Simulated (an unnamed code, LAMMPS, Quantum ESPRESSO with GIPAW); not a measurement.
# 29Si and 11B NMR of a model of borosilicate glass, part 2 of 3

LAMMPS, the unnamed code and Quantum ESPRESSO with GIPAW; PBE.

So far: A classical quench; DFT relaxation.

### Step 2. DFT relaxation (continued)

Level of this step: DFT, PBE, plane waves, PAW, scalar-relativistic, relaxation; PAW set soft_1 (unnamed code).

The steps of the relaxation:

| step | energy less that of the first step (eV) | largest force component (eV/Å) | pressure (GPa) | volume (Å³) |
| --- | --- | --- | --- | --- |
| 1 | 0.0000 | 3.3892 | -3.58 | 530.50 |
| 2 | -1.7291 | 2.1758 | -1.70 | 517.82 |
| 3 | -2.5484 | 0.9257 | 0.72 | 498.51 |
| 4 | -2.7524 | 0.3709 | 0.39 | 496.07 |
| 5 | -2.8359 | 0.2745 | 0.10 | 493.44 |
| 6 | -2.8825 | 0.1856 | -0.11 | 490.34 |
| 7 | -2.8959 | 0.1311 | -0.09 | 490.03 |
| 8 | -2.9053 | 0.0811 | -0.04 | 489.66 |
| 9 | -2.9089 | 0.0792 | 0.03 | 489.39 |
| 10 | -2.9114 | 0.0782 | 0.03 | 489.34 |
| 11 | -2.9140 | 0.0737 | -0.01 | 489.19 |
| 12 | -2.9181 | 0.0612 | -0.05 | 488.79 |
| 13 | -2.9224 | 0.0701 | -0.07 | 488.26 |
| 14 | -2.9265 | 0.0642 | -0.04 | 487.92 |
| 15 | -2.9301 | 0.0479 | 0.00 | 487.49 |
| 16 | -2.9319 | 0.0444 | -0.01 | 487.24 |
| 17 | -2.9331 | 0.0283 | -0.01 | 487.03 |
| 18* | -2.8911 | 0.0283 | -0.19 | 487.03 |

Relaxation steps marked * repeat the geometry before them on a plane-wave basis chosen anew for their cell, so energy and pressure can jump there.

| cell as run | before | after | change |
| --- | --- | --- | --- |
| a (Å) | 8.095 | 8.011 | -1.0 % |
| b (Å) | 8.095 | 7.998 | -1.2 % |
| c (Å) | 8.095 | 7.611 | -6.0 % |
| α (°) | 90.00 | 88.19 | -2.0 % |
| β (°) | 90.00 | 87.82 | -2.4 % |
| γ (°) | 90.00 | 89.36 | -0.7 % |
| volume (Å³/atom) | 14.34 | 13.16 | -8.2 % |

The atoms that moved most (Å, as changes of fractional coordinates times the final cell):

| atom | dx | dy | dz | length |
| --- | --- | --- | --- | --- |
| O19 | -0.332 | -0.201 | 0.060 | 0.393 |
| O17 | -0.043 | 0.108 | -0.355 | 0.373 |
| K13 | -0.032 | -0.266 | -0.102 | 0.286 |
| O22 | 0.184 | -0.172 | 0.113 | 0.276 |
| O21 | -0.148 | -0.014 | -0.229 | 0.273 |
| O27 | -0.030 | 0.221 | -0.133 | 0.260 |
| O30 | 0.138 | -0.046 | 0.208 | 0.254 |
| O28 | -0.102 | 0.015 | 0.229 | 0.251 |

Final coordinates:

```
Si B K Li O
1.0
     8.00981    0.04358    0.14812
     0.04358    7.99707    0.12245
     0.14812    0.12245    7.60807
Si B K Li O
7 4 2 2 22
Direct
  0.02160 0.18180 0.78474
  0.76445 0.75211 0.49671
  0.84903 0.36337 0.47466
  0.04661 0.23912 0.17098
  0.40476 0.18609 0.69456
  0.70085 0.95263 0.83527
  0.29996 0.70974 0.25158
  0.55744 0.18239 0.36714
  0.59773 0.89787 0.19084
  0.01943 0.89295 0.30224
  0.35470 0.38104 0.20113
  0.65594 0.51296 0.95702
  0.20052 0.65120 0.76472
  0.39777 0.06890 0.06639
  0.47787 0.49794 0.50978
  0.76783 0.54588 0.52512
  0.11497 0.79110 0.19820
  0.49846 0.35614 0.28766
  0.32118 0.66130 0.45190
  0.42430 0.84476 0.14762
  0.31073 0.53536 0.13040
  0.70444 0.86349 0.02838
  0.25270 0.24424 0.16970
  0.68528 0.80635 0.68907
  0.70859 0.22373 0.46679
  0.53562 0.07800 0.82820
  0.96004 0.38521 0.28876
  0.65431 0.78928 0.33142
  0.95017 0.83252 0.46182
  0.21468 0.11321 0.77073
  0.42347 0.38114 0.72583
  0.99312 0.05753 0.25178
  0.98254 0.32017 0.62947
  0.59094 0.07768 0.21925
  0.88507 0.03404 0.78709
  0.98841 0.28086 0.97051
  0.42918 0.12144 0.49427
```

### Step 3. Field gradients

Nuclei with spin above ½ feel the field gradient, which sets the width and offset of their lines. It is a ground-state property, so one SCF run gives it.

This step: DFT, PBE, plane waves, PAW, scalar-relativistic, field gradients; PAW set soft_1, on the relaxed atoms.

input.yaml reads:

```yaml
crystal:
  lattice:
    - [8.00980608, 0.0435848, 0.14812097]
    - [0.0435848, 7.9970653, 0.12245373]
    - [0.14812097, 0.12245373, 7.60807416]
  atoms:
    - { symbol: Si, position: [0.0216037, 0.18179804, 0.78474234] }
    - { symbol: Si, position: [0.76445319, 0.75210604, 0.49670707] }
[... 29 atom lines left out ...]
    - { symbol: O, position: [0.99311979, 0.05753498, 0.25178432] }
    - { symbol: O, position: [0.98254388, 0.32017466, 0.62946582] }
    - { symbol: O, position: [0.59094453, 0.0776833, 0.21925032] }
    - { symbol: O, position: [0.88506993, 0.03403845, 0.78709] }
    - { symbol: O, position: [-0.01158957, 0.28085633, 0.97051349] }
    - { symbol: O, position: [0.42917775, 0.12144307, 0.49427204] }
  symmetry: { detect: false }
kpoints:
  mp_grid: { grid: [2, 2, 2] }
scf:
  occupations: { method: fixed }
hamiltonian:
  xc: pbe
  pseudopotentials: { kind: paw, frozen_core: stored, paw: { folder: soft_1 } }
output:
  forces: true
  stress: true
  efg:
    quadrupole_moments_barn: { B: 0.04059, K: 0.0603, Li: -0.0401, O: -0.02558 }
  write_density: true
  write_potential: true
  elf: true
  volumetric_format: npy
```

The run is started by

```sh
$ dft run input.yaml --threads 4 --pin off --max-ram 14336MiB --backend cpu --events-out ev --progress --plain --runs-dir out
```

Numbers of over 12 decimals in the logs are rounded to 6 here.

Output:

```text
[... set-up, SCF cycles and energies left out ...]
--- PAW observables at the nuclei: V_zz in 10²¹ V/m², potentials from the cell's mean, atoms counted from 1 ---
  atom   1  Si V_zz =    -1.528582   η = 0.9256   by run symmetry: not_imposed
            electrostatic potential = -1353.429905 V   contact ρ = none
  atom   2  Si V_zz =    -1.935426   η = 0.5780   by run symmetry: not_imposed
            electrostatic potential = -1353.825977 V   contact ρ = none
  atom   3  Si V_zz =    -1.933057   η = 0.4781   by run symmetry: not_imposed
            electrostatic potential = -1353.740383 V   contact ρ = none
  atom   4  Si V_zz =    +0.916363   η = 0.7600   by run symmetry: not_imposed
            electrostatic potential = -1353.368507 V   contact ρ = none
  atom   5  Si V_zz =    -4.432854   η = 0.5644   by run symmetry: not_imposed
            electrostatic potential = -1354.597044 V   contact ρ = none
  atom   6  Si V_zz =    -2.050262   η = 0.6293   by run symmetry: not_imposed
            electrostatic potential = -1353.758279 V   contact ρ = none
  atom   7  Si V_zz =    -4.386866   η = 0.2757   by run symmetry: not_imposed
            electrostatic potential = -1355.025678 V   contact ρ = none
  atom   8  B  V_zz =    -0.752764   η = 0.9958   by run symmetry: not_imposed   C_q = -0.7388 MHz
            electrostatic potential = -319.082260 V   contact ρ = none
  atom   9  B  V_zz =    -0.353163   η = 0.5041   by run symmetry: not_imposed   C_q = -0.3466 MHz
            electrostatic potential = -319.142895 V   contact ρ = none
  atom  10  B  V_zz =    +2.754798   η = 0.1598   by run symmetry: not_imposed   C_q = +2.7037 MHz
            electrostatic potential = -318.917376 V   contact ρ = none
  atom  11  B  V_zz =    +2.564016   η = 0.3804   by run symmetry: not_imposed   C_q = +2.5165 MHz
            electrostatic potential = -319.278184 V   contact ρ = none
  atom  12  K  V_zz =    -1.273502   η = 0.7682   by run symmetry: not_imposed   C_q = -1.8568 MHz
            electrostatic potential = -2063.208079 V   contact ρ = none
  atom  13  K  V_zz =    +2.931312   η = 0.9180   by run symmetry: not_imposed   C_q = +4.2740 MHz
            electrostatic potential = -2063.538755 V   contact ρ = none
  atom  14  Li V_zz =    +0.051839   η = 0.9541   by run symmetry: not_imposed   C_q = -0.0503 MHz
            electrostatic potential = -167.097083 V   contact ρ = none
  atom  15  Li V_zz =    +0.271584   η = 0.9933   by run symmetry: not_imposed   C_q = -0.2633 MHz
            electrostatic potential = -167.879244 V   contact ρ = none
  atom  16  O  V_zz =    +9.629268   η = 0.2690   by run symmetry: not_imposed   C_q = -5.9559 MHz
            electrostatic potential = -617.998029 V   contact ρ = none
  atom  17  O  V_zz =    -9.683116   η = 0.8135   by run symmetry: not_imposed   C_q = +5.9892 MHz
            electrostatic potential = -618.593897 V   contact ρ = none
  atom  18  O  V_zz =    +7.920990   η = 0.3398   by run symmetry: not_imposed   C_q = -4.8993 MHz
            electrostatic potential = -618.578490 V   contact ρ = none
  atom  19  O  V_zz =    +5.111807   η = 0.1725   by run symmetry: not_imposed   C_q = -3.1618 MHz
            electrostatic potential = -620.586123 V   contact ρ = none
  atom  20  O  V_zz =    +9.045222   η = 0.4990   by run symmetry: not_imposed   C_q = -5.5947 MHz
            electrostatic potential = -619.257053 V   contact ρ = none
  atom  21  O  V_zz =    +8.438685   η = 0.8167   by run symmetry: not_imposed   C_q = -5.2195 MHz
            electrostatic potential = -618.375445 V   contact ρ = none
  atom  22  O  V_zz =    +9.660697   η = 0.4889   by run symmetry: not_imposed   C_q = -5.9754 MHz
            electrostatic potential = -619.146329 V   contact ρ = none
  atom  23  O  V_zz =    +9.229348   η = 0.8290   by run symmetry: not_imposed   C_q = -5.7086 MHz
            electrostatic potential = -617.728336 V   contact ρ = none
  atom  24  O  V_zz =    +9.363854   η = 0.2152   by run symmetry: not_imposed   C_q = -5.7917 MHz
            electrostatic potential = -618.154302 V   contact ρ = none
  atom  25  O  V_zz =   +10.708812   η = 0.2334   by run symmetry: not_imposed   C_q = -6.6236 MHz
[...]
atom  26  O  V_zz =    +9.830112   η = 0.2875   by run symmetry: not_imposed   C_q = -6.0801 MHz
[...]
atom  27  O  V_zz =    +8.681089   η = 0.3578   by run symmetry: not_imposed   C_q = -5.3694 MHz
[...]
atom  28  O  V_zz =   +11.038378   η = 0.1574   by run symmetry: not_imposed   C_q = -6.8275 MHz
[...]
atom  29  O  V_zz =    +9.999748   η = 0.8341   by run symmetry: not_imposed   C_q = -6.1851 MHz
[...]
atom  30  O  V_zz =    +9.796921   η = 0.2920   by run symmetry: not_imposed   C_q = -6.0596 MHz
            electrostatic potential = -618.128249 V   contact ρ = none
  atom  31  O  V_zz =    +5.178822   η = 0.0711   by run symmetry: not_imposed   C_q = -3.2032 MHz
            electrostatic potential = -620.217972 V   contact ρ = none
  atom  32  O  V_zz =   +11.308232   η = 0.4419   by run symmetry: not_imposed   C_q = -6.9944 MHz
            electrostatic potential = -617.996145 V   contact ρ = none
  atom  33  O  V_zz =    +9.453061   η = 0.2267   by run symmetry: not_imposed   C_q = -5.8469 MHz
            electrostatic potential = -617.987996 V   contact ρ = none
  atom  34  O  V_zz =   +11.816398   η = 0.3801   by run symmetry: not_imposed   C_q = -7.3087 MHz
            electrostatic potential = -619.587494 V   contact ρ = none
  atom  35  O  V_zz =   +10.677772   η = 0.2402   by run symmetry: not_imposed   C_q = -6.6044 MHz
            electrostatic potential = -618.158314 V   contact ρ = none
  atom  36  O  V_zz =    +8.336466   η = 0.5697   by run symmetry: not_imposed   C_q = -5.1563 MHz
            electrostatic potential = -617.855938 V   contact ρ = none
  atom  37  O  V_zz =    +9.956228   η = 0.3465   by run symmetry: not_imposed   C_q = -6.1581 MHz
            electrostatic potential = -619.435995 V   contact ρ = none
--- Band table (eV; the first three rows and the last of 8) ---
[...]
```

It took 22 s on 4 threads of Arm Neoverse V1, shared host; peak memory 1.7 GiB.

The largest coupling is 7.3 MHz, on O34 (bridging B-O-B).

### Step 4. Ground state in pw.x

The magnetic response is built on the occupied wave functions of its own program, converged tightly since errors pass straight into the currents. One k-point at (¼, ¼, ¼) stands for the zone, which converges faster than Γ at the same cost.

A patched development version of Quantum ESPRESSO. The PAW files were made with ld1.x from the pslibrary 1.0.0 recipes, with GIPAW reconstruction switched on.

scf.in reads:

```
&control
  calculation = 'scf'
  prefix = 'x'
  outdir = './tmp/'
  pseudo_dir = './'
/
&system
  ibrav = 0
  nat = 37
  ntyp = 5
  ecutwfc = 50
  ecutrho = 330
  nbnd = 98
  nosym = .true.
/
&electrons
  conv_thr = 1.0d-09
  mixing_beta = 0.7
  electron_maxstep = 100
/
ATOMIC_SPECIES
  Si 28.085 Si.pbe-n-kjpaw_psl.1.0.0-gipaw.UPF
  B 10.810 B.pbe-n-kjpaw_psl.1.0.0-gipaw.UPF
  K 39.098 K.pbe-spn-kjpaw_psl.1.0.0-gipaw.UPF
  Li 6.940 Li.pbe-sl-kjpaw_psl.1.0.0-gipaw.UPF
  O 15.999 O.pbe-n-kjpaw_psl.1.0.0-gipaw.UPF
CELL_PARAMETERS angstrom
  8.00980608 0.04358480 0.14812097
  0.04358480 7.99706530 0.12245373
  0.14812097 0.12245373 7.60807416
ATOMIC_POSITIONS crystal
  Si 0.02160370 0.18179804 0.78474234
  Si 0.76445319 0.75210604 0.49670707
  Si 0.84902539 0.36336845 0.47465810
  Si 0.04660999 0.23912009 0.17098428
  Si 0.40476295 0.18609492 0.69456431
  Si 0.70084745 0.95262917 0.83526631
  Si 0.29995937 0.70973783 0.25157515
  B 0.55743533 0.18239379 0.36713694
  B 0.59772891 0.89787100 0.19084499
  B 0.01943407 0.89294793 0.30223756
  B 0.35469811 0.38104237 0.20113273
  K 0.65594416 0.51296414 0.95701934
  K 0.20051557 0.65120216 0.76471783
  Li 0.39776762 0.06889868 0.06638812
  Li 0.47787238 0.49794367 0.50977975
  O 0.76783107 0.54588053 0.52512023
  O 0.11496912 0.79109885 0.19820143
  O 0.49845738 0.35613624 0.28765639
  O 0.32118313 0.66130268 0.45189882
  O 0.42430325 0.84475504 0.14761827
  O 0.31073032 0.53536341 0.13039867
  O 0.70444019 0.86348723 0.02837900
  O 0.25269579 0.24424227 0.16969549
  O 0.68527551 0.80634926 0.68907017
  O 0.70858947 0.22373172 0.46678898
  O 0.53562135 0.07799814 0.82819560
  O 0.96003842 0.38520948 0.28876343
  O 0.65430732 0.78928129 0.33142224
  O 0.95016772 0.83252232 0.46182136
  O 0.21467580 0.11321250 0.77073097
  O 0.42346863 0.38114198 0.72583415
  O 0.99311979 0.05753498 0.25178432
  O 0.98254388 0.32017466 0.62946582
  O 0.59094453 0.07768330 0.21925032
  O 0.88506993 0.03403845 0.78709000
  O -0.01158957 0.28085633 0.97051349
  O 0.42917775 0.12144307 0.49427204
K_POINTS crystal
  1
  0.25 0.25 0.25 1
```

The run is started by

```sh
$ mpirun -np 4 pw.x -in scf.in > scf.out
```

Output:

```text
bravais-lattice index     =            0
     lattice parameter (alat)  =      15.1392  a.u.
     unit-cell volume          =    3286.6165 (a.u.)^3
     number of atoms/cell      =           37
     number of atomic types    =            5
     number of electrons       =       196.00
     number of Kohn-Sham states=           98
     kinetic-energy cutoff     =      50.0000  Ry
     charge density cutoff     =     330.0000  Ry
     scf convergence threshold =      1.0E-09
     mixing beta               =       0.7000
     number of iterations used =            8  plain     mixing
     Exchange-correlation= SLA-PW-PBX-PBC
                           (   1   4   3   4   0   0   0)
[...]
Si                4.00    28.08500     Si( 1.00)
     B                 3.00    10.81000     B ( 1.00)
     K                 9.00    39.09800     K ( 1.00)
     Li                3.00     6.94000     Li( 1.00)
     O                 6.00    15.99900     O ( 1.00)

     No symmetry found
[...]
number of k points=     1
[...]
Dense  grid:   332855 G-vectors     FFT dimensions: (  90,  90,  90)

     Smooth grid:   156921 G-vectors     FFT dimensions: (  72,  72,  72)

     Check: negative core charge=   -0.000003

     Initial potential from superposition of free atoms

     starting charge     195.9481, renormalised to     196.0000
     Starting wfcs are  158 randomized atomic wfcs

     Self-consistent Calculation

     iteration #  1     ecut=    50.00 Ry     beta= 0.70
     Davidson diagonalization with overlap
     ethr =  1.00E-02,  avg # of iterations =  2.0

     negative rho (up, down):  1.229E-05 0.000E+00

     total energy              =   -1542.80375231 Ry
     estimated scf accuracy    <      10.05683556 Ry

     iteration #  2     ecut=    50.00 Ry     beta= 0.70
     Davidson diagonalization with overlap
     ethr =  5.13E-03,  avg # of iterations =  7.0

     negative rho (up, down):  1.441E-04 0.000E+00

     total energy              =   -1548.28299320 Ry
     estimated scf accuracy    <       4.76073766 Ry

     iteration #  3     ecut=    50.00 Ry     beta= 0.70
     Davidson diagonalization with overlap
     ethr =  2.43E-03,  avg # of iterations =  5.0

     negative rho (up, down):  1.664E-04 0.000E+00

     total energy              =   -1548.90355948 Ry
     estimated scf accuracy    <       0.97895715 Ry

     iteration #  4     ecut=    50.00 Ry     beta= 0.70
     Davidson diagonalization with overlap
     ethr =  4.99E-04,  avg # of iterations =  5.0

     negative rho (up, down):  1.067E-04 0.000E+00

     total energy              =   -1549.19904371 Ry
     estimated scf accuracy    <       0.25128077 Ry

     iteration #  5     ecut=    50.00 Ry     beta= 0.70
     Davidson diagonalization with overlap
     ethr =  1.28E-04,  avg # of iterations =  6.0

     negative rho (up, down):  1.133E-04 0.000E+00

     total energy              =   -1549.32946913 Ry
     estimated scf accuracy    <       0.05027664 Ry

     iteration #  6     ecut=    50.00 Ry     beta= 0.70
     Davidson diagonalization with overlap
     ethr =  2.57E-05,  avg # of iterations =  8.0

     negative rho (up, down):  1.859E-04 0.000E+00

     total energy              =   -1549.37709519 Ry
     estimated scf accuracy    <       0.05218501 Ry

[...]
total energy              =   -1549.38149262 Ry
[...]
iteration # 23     ecut=    50.00 Ry     beta= 0.70
     Davidson diagonalization with overlap
     ethr =  3.49E-12,  avg # of iterations =  2.0

     negative rho (up, down):  1.547E-04 0.000E+00

     total energy              =   -1549.38149261 Ry
     estimated scf accuracy    <       0.00000001 Ry

     iteration # 24     ecut=    50.00 Ry     beta= 0.70
     Davidson diagonalization with overlap
     ethr =  3.49E-12,  avg # of iterations =  6.0

     negative rho (up, down):  1.547E-04 0.000E+00

     total energy              =   -1549.38149261 Ry
     estimated scf accuracy    <          1.4E-09 Ry

     iteration # 25     ecut=    50.00 Ry     beta= 0.70
     Davidson diagonalization with overlap
     ethr =  7.38E-13,  avg # of iterations =  7.0

     negative rho (up, down):  1.546E-04 0.000E+00

     End of self-consistent calculation
     [one-electron energies left out]

!    total energy              =   -1549.38149261 Ry
     total all-electron energy =    -10012.868879 Ry
     estimated scf accuracy    <          5.1E-10 Ry

     The total energy is the sum of the following terms:
     one-electron contribution =    -530.06622647 Ry
     hartree contribution      =     365.73189692 Ry
     xc contribution           =    -252.49234242 Ry
     ewald contribution        =    -541.43886992 Ry
     one-center paw contrib.   =    -591.11595072 Ry

     convergence has been achieved in  25 iterations
[...]
JOB DONE.
```

[end of part 2 of 3]

[Banner, clock, file and message-heading lines were taken out of the pw.x and gipaw.x logs.]

[Logs are printed without paths, hosts, clocks, repeated set-up lines and the standing remarks that a program may print on its own settings, such as how far it seeks lower states.]

[Hosts, paths, dates, database ids (printed as entryN), source tags and the programs' standing remarks are cut or masked in the printed files.]

[Where a shifted k mesh is named, it is that of the shielding runs; field gradients and relaxations by the unnamed code can have run on the unshifted mesh.]

[This study's Quantum ESPRESSO runs used a patched development version (8.0dev).]
